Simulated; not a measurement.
# YCl3 monolayer in a perpendicular field, part 2 of 2

Aim: how the YCl3 monolayer screens a field along its normal, and what the field does to its bands. A positive field points along +c.

Plane-wave DFT, PBE-D3(BJ), built-in PAW.

So far, gap on the k-mesh (eV): step 2 (relaxing the slab) 5.02.

## 3. Single point, field 0

A sawtooth potential applies the field, turning back in the middle of the vacuum. With the dipole correction the typed value is the field outside the slab. The induced dipole is small, so the SCF threshold is tight.

The cell differs from the one that the last finished run ended in (c 37.568 → 20.973 Å).

input.yaml

```yaml
crystal:
  lattice:
    - [6.8608479871, 0.0, 0.0]
    - [-3.4304239936, 5.9416686484, 0.0]
    - [0.0, 0.0, 20.9729479826]
  atoms:
    - { symbol: Cl, position: [0.6359082559, 0.0, 0.4291242227] }
    - { symbol: Cl, position: [0.0, 0.6359082559, 0.4291242227] }
    - { symbol: Cl, position: [0.3640917441, 0.3640917441, 0.4291242227] }
    - { symbol: "Y", position: [0.3333333333, 0.6666666667, 0.5] }
    - { symbol: "Y", position: [0.6666666667, 0.3333333333, 0.5] }
    - { symbol: Cl, position: [0.3640917441, 0.0, 0.5708757773] }
    - { symbol: Cl, position: [0.0, 0.3640917441, 0.5708757773] }
    - { symbol: Cl, position: [0.6359082559, 0.6359082559, 0.5708757773] }
kpoints:
  mp_grid: { grid: [6, 6, 1] }
  band_path:
    path: [[0, 0, 0], [0.5, 0, 0], [0.33333333, 0.33333333, 0], [0, 0, 0]]
    npoints: 16
hamiltonian:
  xc: pbe
  dispersion: d3bj
scf:
  occupations: { method: fermi_dirac, width: 0.02585 }
  convergence: { dr2_threshold: 1.0e-10 }
efield:
  axis: 3
  dipole_correction: true
  ramp_position: 0.97
  ramp_width: 0.06
  amplitude: 0
output:
  dos: { projected: true, e_range: [-6, 5] }
  write_potential: true
  write_density: true
  volumetric_format: npy
  elf: true
```

Started as:

```
$ dft run input.yaml --threads 2 --pin off --max-ram 3072MiB --backend cpu --events-out ev --progress --plain --runs-dir out
```

Numbers of over 12 decimals in the logs are rounded to 6 here.

What it wrote:

```text
[...]
Crystal: 8 atoms, lattice volume = 854.960 Å³
Basis set: ecut = 420 eV, 16739 PW (Γ)
Bands: 40, of which v1, the nominal top of the filled ones, is band 32 counted from 1 (31 counted from 0)
Symmetry: 6 space group operations
k-points: 7 of 36 (time reversal used)
[...]
SCF iter   1: F=—  HF=-14193.866813 eV  |F-HF|=—  |Δ(HF+E_count)|=         —  Δρ=4.19e-4  dr2=1.64e-3  ethr=1.77e-3  p=0.000 e·Å  D=1.97e-14 V/Å  ΔV_dip=-0.00 eV  dr2_dipole=1.78e-11  V_vac-E_F(+/−)=5.76/5.76 eV  ⟨swp⟩=8.3  Hψ=1405  notcnv=0
efield: sawtooth ramp at fractional position 0.9700 (set: `efield.ramp_position`, or a place that a band, a saddle search or an elastic batch's reference lends), width 0.0600; the density the first Hamiltonian is built on has a dipole p = 0.000 e·Å; the dipole correction subtracts the counter field D = 1.97e-14 V/Å, which shifts the + side's vacuum level by -0.00 eV against the − side's; the planar-averaged density in the ramp window peaks in size at 2.9e-6 e/Å³
[...]
SCF iter   2: F=—  HF=-14193.866137 eV  |F-HF|=—  |Δ(HF+E_count)|=   6.76e-4  Δρ=1.99e-4  dr2=2.91e-4  ethr=2.57e-6  p=-0.000 e·Å  D=-7.41e-7 V/Å  ΔV_dip=0.00 eV  dr2_dipole=7.09e-11  V_vac-E_F(+/−)=5.79/5.79 eV  ⟨swp⟩=2.0  Hψ=601  notcnv=0  defer=12
[...]
SCF iter   9: F=-14193.866609 eV  HF=-14193.866609 eV  |F-HF|=1.09e-11  |Δ(HF+E_count)|=  4.55e-11  Δρ=2.59e-8  dr2=6.87e-12  ethr=1.00e-12  p=0.000 e·Å  D=1.07e-7 V/Å  ΔV_dip=-0.00 eV  dr2_dipole=4.58e-13  V_vac-E_F(+/−)=5.83/5.83 eV  ⟨swp⟩=3.0  Hψ=574  notcnv=0
SCF 1 converged in 9 iterations: F = -14193.866609 eV  dr2 = 6.87e-12
[...]
NSCF: frozen V_eff on 49 k-points
efield: sawtooth ramp at fractional position 0.9700 (kept from the solve that this one continues, or follows in the run), width 0.0600; the density the first Hamiltonian is built on has a dipole p = 0.000 e·Å; the dipole correction subtracts the counter field D = 1.07e-7 V/Å, which shifts the + side's vacuum level by -0.00 eV against the − side's; the planar-averaged density in the ramp window peaks in size at 4.0e-7 e/Å³
[...]
SCF converged after 9 iterations
Free energy (F): -14193.866609 eV
[...]
Internal energy: -14193.866609 eV  (E = F + TS)
E sigma→0 (E₀):  -14193.866609 eV
Fermi energy:    -3.165971 eV
Dipole field:    D = -0.000000 V/Å  (p = -0.000002 e·Å, saw-weighted, corrected)
Work function:   Φ+ = 5.8334 eV   Φ− = 5.8334 eV
Levels:          The Fermi level and band energies are counted from a zero that moves with the ramp; work functions are not
[...]
--- Band table (eV; the first three rows and the last of 7) ---
  k-point 0: bands = [... 28 lower, -5.7621, -5.7621, -5.7491, -5.7491, -0.1971, -0.1040, -0.1040, -0.0151, ... 4 higher]
  k-point 1: bands = [... 28 lower, -5.8960, -5.7913, -5.7658, -5.7312, -0.3407, -0.2911, -0.1422, 0.0796, ... 4 higher]
  k-point 2: bands = [... 28 lower, -5.9268, -5.8249, -5.7198, -5.7002, -0.5658, -0.4351, -0.1993, 0.0568, ... 4 higher]
  k-point 6: bands = [... 28 lower, -5.9846, -5.8305, -5.7522, -5.7522, -0.6403, -0.6403, -0.3089, 0.2627, ... 4 higher]
```

Wall time 18 s (2 threads of Intel Xeon 6975P-C (Granite Rapids), shared host); peak memory 1.4 GiB; 36 s of CPU time.

The column dr2 measures how far the density is from self-consistency, as an energy; F and HF (Harris–Foulkes) agree once it is small.

Numbers from this step:

```
dipole along the normal            : -1.57e-6 e·Å
gap along the path                 : 5.016 eV
smallest direct gap along the path : 5.016 eV
ionisation energy, upper face      : 8.353 eV
electron affinity, upper face      : 3.337 eV
gap, the smaller of path and mesh  : 5.016 eV
```

Running mean over a fixed 2.8 Å (it still follows the layers) of the planar mean; the ramp of the sawtooth is left out. Table of electron's electrostatic potential energy less the Fermi level by z:

```csv
z (Å),electron's electrostatic potential energy less the Fermi level (eV)
3.0,5.83
3.5,5.83
4.0,5.83
4.5,5.83
5.0,5.83
5.5,5.83
6.0,5.82
6.5,5.75
7.0,5.37
7.5,4.05
8.0,2.27
8.5,0.736
9.0,-1.04
9.5,-2.84
10.0,-3.64
10.5,-3.69
11.0,-3.62
11.5,-2.77
12.0,-0.940
12.5,0.820
13.0,2.36
13.5,4.14
14.0,5.41
14.5,5.76
15.0,5.82
15.5,5.83
16.0,5.83
16.5,5.83
17.0,5.83
17.5,5.83
18.0,5.83
```

The density of states has structure finer than the step of the table below, so its rows give means over 0.5 eV, whole bins alone (the curve runs from -6 to 4.48 eV). Peaks (eV: height): -4.57: 75.8, -4.35: 56.3, -2.91: 77.5, -2.86: 44.7, -2.72: 47.9, -2.66: 85.6, -2.55: 82.3.

Density of states against energy, zero at the Fermi level of the run, which the smearing sets inside the gap; means over each step:

energy (eV), density of states (states/eV a cell) and a bar:
```
     -5.0        0.0 
     -4.5        9.8 ###############
     -4.0       16.8 ###########################
     -3.5        9.5 ###############
     -3.0       19.0 ##############################
     -2.5       16.6 ##########################
     -2.0        0.0 
     -1.5        0.0 
     -1.0        0.0 
     -0.5        0.0 
      0.0        0.0 
      0.5        0.0 
      1.0        0.0 
      1.5        0.0 
      2.0        0.0 
      2.5        5.5 #########
      3.0        7.1 ###########
      3.5       10.5 #################
      4.0        0.1
```

Projected DOS per atom over height of the atomic layer and energy from the Fermi level. Layers: Cl3 Y2 Cl3 from below.

Values in states/eV, 22 rows by 3 columns, each cell a mean:
```
0.02 0.22 0.02
0.07 2.07 0.07
0.10 3.43 0.10
0.21 3.78 0.21
0.07 1.31 0.07
0.00 0.00 0.00
0.00 0.00 0.00
0.00 0.00 0.00
0.00 0.00 0.00
0.00 0.00 0.00
0.00 0.00 0.00
0.00 0.00 0.00
0.00 0.00 0.00
0.00 0.00 0.00
1.80 0.08 1.80
3.25 0.33 3.25
1.52 0.40 1.52
3.11 1.50 3.11
1.43 0.89 1.43
0.24 0.15 0.24
0.00 0.00 0.00
0.00 0.00 0.00
```
Columns: height of the atomic layer (Å) from 9 to 12.0; rows upwards: energy from the Fermi level (eV) from -5.96 to 4.48.

Electronic bands along the path, in eV, zero at the Fermi level of the run, which the smearing sets inside the gap:

```csv
point,band 29,band 30,band 31,band 32,band 33,band 34,band 35,band 36
Γ,-2.60,-2.60,-2.58,-2.58,2.97,3.06,3.06,3.15
halfway,-2.78,-2.65,-2.58,-2.55,2.71,2.79,2.99,3.24
M,-2.71,-2.65,-2.54,-2.52,2.50,2.68,2.94,3.21
halfway,-2.68,-2.66,-2.59,-2.55,2.51,2.60,2.90,3.32
K,-2.82,-2.66,-2.59,-2.59,2.53,2.53,2.86,3.43
halfway,-2.70,-2.68,-2.62,-2.55,2.69,2.71,2.96,3.27
Γ,-2.60,-2.60,-2.58,-2.58,2.97,3.06,3.06,3.15
```

Electrostatic potential energy in the ca plane at fractional y = 0.333, with atoms of Cl and Y within 0.2 Å of it. With pseudopotentials it is smooth inside the atoms' cores, unlike the true potential.

Ten even steps from '0' (-44 eV) to '9' (3 eV), each cell a mean:
```
99999999999999999999999999600028999999999999
99999999999999999999999888741268999999999999
99999999999999999999998777877789999999999999
99999999999999999999987423578999999999999999
99999999999999999999874000168999999999999999
99999999999999999999872000058999999999999999
99999999999999999999872000058999999999999999
99999999999999999999885201378999999999999999
99999999999999999999887656789999999999999999
99999999999999999986457888899999999999999999
99999999999999999961005899999999999999999999
99999999999999999950003899999999999999999999
99999999999999999961005899999999999999999999
99999999999999999986568999999999999999999999
99999999999999999999999999999999999999999999
99999999999999999999999999987899999999999999
99999999999999999999999999841268999999999999
99999999999999999999999999610028999999999999
```
Columns run along c (16.0 Å, from fractional 0.08 to 0.85 of the cell; values clipped at the 3rd and 97th percentile), rows up along a (6.9 Å). Atoms in or near the plane, at fractional coordinates: Cl at (0.43, 0.36), Y at (0.50, 0.67), Cl at (0.57, 0.00).

ELF in the ca plane at fractional y = 0.333, with atoms of Cl and Y within 0.2 Å of it. It is the smooth field of the valence electrons, not physical close to the nuclei.

Values, 10 rows by 16 columns, each cell a mean:
```
0.00 0.00 0.00 0.00 0.00 0.00 0.01 0.04 0.07 0.70 0.74 0.79 0.22 0.01 0.00 0.00
0.00 0.00 0.00 0.00 0.00 0.00 0.02 0.05 0.15 0.35 0.74 0.55 0.09 0.00 0.00 0.00
0.00 0.00 0.00 0.00 0.00 0.00 0.01 0.05 0.71 0.70 0.14 0.08 0.01 0.00 0.00 0.00
0.00 0.00 0.00 0.00 0.00 0.00 0.02 0.07 0.74 0.74 0.06 0.01 0.00 0.00 0.00 0.00
0.00 0.00 0.00 0.00 0.00 0.04 0.35 0.51 0.43 0.38 0.05 0.02 0.00 0.00 0.00 0.00
0.00 0.00 0.00 0.00 0.01 0.18 0.74 0.82 0.57 0.05 0.05 0.02 0.00 0.00 0.00 0.00
0.00 0.00 0.00 0.00 0.01 0.24 0.81 0.67 0.76 0.09 0.02 0.01 0.00 0.00 0.00 0.00
0.00 0.00 0.00 0.00 0.01 0.15 0.69 0.85 0.61 0.07 0.17 0.07 0.01 0.00 0.00 0.00
0.00 0.00 0.00 0.00 0.00 0.02 0.22 0.42 0.16 0.44 0.78 0.54 0.09 0.00 0.00 0.00
0.00 0.00 0.00 0.00 0.00 0.00 0.01 0.02 0.08 0.74 0.75 0.79 0.22 0.01 0.00 0.00
```
Columns run along c (16.0 Å, from fractional 0.08 to 0.85 of the cell), rows up along a (6.9 Å). Atoms in or near the plane, at fractional coordinates: Cl at (0.43, 0.36), Y at (0.50, 0.67), Cl at (0.57, 0.00).

Valence density in the ca plane at fractional y = 0.333, with atoms of Cl and Y within 0.2 Å of it. It is the smooth field of the valence electrons, not physical close to the nuclei.

Ten steps, logarithmic in the rise over the least value, from '0' (0.0 e/Å³) to '9' (3.5 e/Å³), each cell a mean:
```
00000000000000000000111124687886310000000000
00000000000000000001111124678875200000000000
00000000000000000001122344566653100000000000
00000000000000000001224677544321000000000000
00000000000000000001136899852210000000000000
00000000000000000001137999952100000000000000
00000000000000000001237999852100000000000000
00000000000000000012335888642110000000000000
00000000000000000134555555422110000000000000
00000000000000001356776432211110000000000000
00000000000000001468887532111100000000000000
00000000000000002478687531100000000000000000
00000000000000001468887531100000000000000000
00000000000000001356775421111110000000000000
00000000000000000134443211233321000000000000
00000000000000000011221112456543100000000000
00000000000000000000011123578874200000000000
00000000000000000000000124687786310000000000
```
Columns run along c (16.0 Å, from fractional 0.08 to 0.85 of the cell), rows up along a (6.9 Å). Atoms in or near the plane, at fractional coordinates: Cl at (0.43, 0.36), Y at (0.50, 0.67), Cl at (0.57, 0.00).

The gap is 5.02 eV, with the valence edge 8.35 eV and the conduction edge 3.34 eV under the upper vacuum level.

## 4. Atoms held, field 0.1 V/Å

input.yaml: that of step 3 with these lines changed.

```diff
@@ -30,5 +30,4 @@
   ramp_width: 0.06
-  amplitude: 0
+  amplitude: 0.1
 output:
-  dos: { projected: true, e_range: [-6, 5] }
   write_potential: true
@@ -36,2 +35 @@
   volumetric_format: npy
-  elf: true
```

What it wrote:

```text
[...]
Crystal: 8 atoms, lattice volume = 854.960 Å³
Basis set: ecut = 420 eV, 16739 PW (Γ)
Bands: 40, of which v1, the nominal top of the filled ones, is band 32 counted from 1 (31 counted from 0)
Symmetry: 6 space group operations
k-points: 7 of 36 (time reversal used)
[...]
k-point 0: bands = [... 28 lower, -5.7732, -5.7732, -5.7368, -5.7368, -0.1974, -0.1042, -0.1042, -0.0155, ... 4 higher]
  k-point 1: bands = [... 28 lower, -5.8927, -5.7975, -5.7572, -5.7290, -0.3410, -0.2914, -0.1424, 0.0793, ... 4 higher]
  k-point 2: bands = [... 28 lower, -5.9262, -5.8231, -5.7168, -5.6992, -0.5662, -0.4354, -0.1996, 0.0565, ... 4 higher]
  k-point 6: bands = [... 28 lower, -5.9838, -5.8292, -5.7492, -5.7492, -0.6407, -0.6407, -0.3093, 0.2625, ... 4 higher]
[key lines of the parts left out:]
SCF converged after 11 iterations
Free energy (F): -14193.870929 eV
Fermi energy:    -3.165098 eV
Dipole field:    D = 0.018290 V/Å  (p = 0.086417 e·Å, saw-weighted, corrected)
```

Run time: 19 s. Hardware: 2 threads; peak memory 1.3 GiB; 37 s of CPU time.

The dipole is 0.0864 e·Å, and the gap 5.013 eV.

## 5. Atoms held, field -0.1 V/Å

input.yaml: that of step 4 with these lines changed.

```diff
@@ -30,3 +30,3 @@
   ramp_width: 0.06
-  amplitude: 0.1
+  amplitude: -0.1
 output:
```

What it wrote:

```text
[...]
Crystal: 8 atoms, lattice volume = 854.960 Å³
Basis set: ecut = 420 eV, 16739 PW (Γ)
Bands: 40, of which v1, the nominal top of the filled ones, is band 32 counted from 1 (31 counted from 0)
Symmetry: 6 space group operations
k-points: 7 of 36 (time reversal used)
[...]
k-point 0: bands = [... 28 lower, -5.7732, -5.7732, -5.7368, -5.7368, -0.1974, -0.1042, -0.1042, -0.0155, ... 4 higher]
  k-point 1: bands = [... 28 lower, -5.8927, -5.7975, -5.7572, -5.7290, -0.3410, -0.2914, -0.1424, 0.0793, ... 4 higher]
  k-point 2: bands = [... 28 lower, -5.9262, -5.8231, -5.7168, -5.6992, -0.5662, -0.4354, -0.1996, 0.0565, ... 4 higher]
  k-point 6: bands = [... 28 lower, -5.9838, -5.8292, -5.7492, -5.7492, -0.6407, -0.6407, -0.3093, 0.2625, ... 4 higher]
[key lines of the parts left out:]
SCF converged after 11 iterations
Free energy (F): -14193.870929 eV
Fermi energy:    -3.165098 eV
Dipole field:    D = -0.018290 V/Å  (p = -0.086417 e·Å, saw-weighted, corrected)
```

The job ended after 18 s (2 threads; peak memory 1.3 GiB).

The dipole is -0.0864 e·Å, and the gap 5.013 eV.

## 6. Response, atoms held

This step: plane-wave DFT, PBE-D3(BJ), built-in PAW; response to a field along the normal, atoms held.

The dipoles give the slope, and the difference of two potentials shows where the field is screened.

This step gave:

* equivalent conductor thickness p/(ε₀AE): 3.836 Å
* distance between the outer atoms: 2.973 Å

Dipole of the cell against applied field:

```csv
applied field (V/Å),dipole of the cell (e·Å)
-0.1000,-0.0864
0.0000,-1.6e-6
0.1000,0.0864
```

Local field over the applied field, running mean. From the potentials at -0.1 and 0.1 V/Å; running mean over 2.5 Å. Local field over applied field against z:

```csv
z (Å),local field over applied field
4.08,1.000
4.52,1.000
4.95,0.999
5.39,0.997
5.83,0.991
6.26,0.976
6.70,0.936
7.14,0.856
7.57,0.737
8.01,0.600
8.45,0.467
8.88,0.360
9.32,0.292
9.76,0.264
10.20,0.258
10.78,0.258
11.21,0.264
11.65,0.292
12.09,0.360
12.53,0.467
12.96,0.600
13.40,0.737
13.84,0.856
14.27,0.936
14.71,0.976
15.15,0.991
15.58,0.997
16.02,0.999
16.46,1.000
16.89,1.000
```

Electrons, planar mean, per unit field. The induced electron density by z:

```csv
z (Å),induced electron density (e/Å³ per V/Å)
4.5,8.0e-7
5.0,3.4e-6
5.5,1.3e-5
6.0,5.1e-5
6.5,1.8e-4
7.0,5.7e-4
7.5,0.00162
8.0,0.00323
8.5,0.00263
9.0,7.4e-4
9.5,-4.9e-4
10.0,-0.00113
10.5,3.4e-5
11.0,0.00116
11.5,4.0e-4
12.0,-8.3e-4
12.5,-0.00275
13.0,-0.00315
13.5,-0.00154
14.0,-5.4e-4
14.5,-1.7e-4
15.0,-4.7e-5
15.5,-1.2e-5
16.0,-3.1e-6
16.5,-7.6e-7
```

The smaller of the gaps on the path and on the k-mesh, counted as 0 under 0.03 eV; in a wide-gap layer a fall can come from a state in the tilted vacuum. The gap stays at 5.01 eV for applied field from -0.1 to 0.1 V/Å.

By hand: between -0.1 and 0.1 V/Å the dipole changes by 0.1728 e·Å, a slope of 0.8642 e·Å²/V. A perfect conductor of thickness t has p = ε₀AEt, so t = 180.95 × 0.8642 / 40.765 = 3.84 Å (e/ε₀ = 180.95 V·Å, A in Å²).

The induced dipole is that of a conductor 3.84 Å thick.

## 7. Summary of results

```yaml
gap_without_field: 5.02 eV
ionisation_energy_upper_face: 8.35 eV
electron_affinity_upper_face: 3.34 eV
equivalent_conductor_thickness_atoms_held: 3.84 Å
```

What this shows: The induced dipole equals that of a perfect conductor 3.84 Å thick, while the outer atoms lie 2.97 Å apart; an out-of-plane ε follows only once a thickness t is chosen, by 1 − 1/ε = 3.84 Å / t. The gap stays within 0.01 eV of 5.02 eV over the fields run, up to 0.1 V/Å in size. Semilocal functionals give gaps that are too small, and excitons are not included. Spin-orbit coupling is left out.

[Logs are printed without paths, hosts, clocks, repeated set-up lines and the standing remarks that a program may print on its own settings, such as how far it seeks lower states.]

[Hosts, paths, dates, database ids (printed as entryN), source tags and the programs' standing remarks are cut or masked in the printed files.]

[Maps of the electrostatic potential energy from the program leave out the sawtooth potential of an applied field or a dipole correction, so their vacuum need not be flat; planar profiles and work functions include it.]
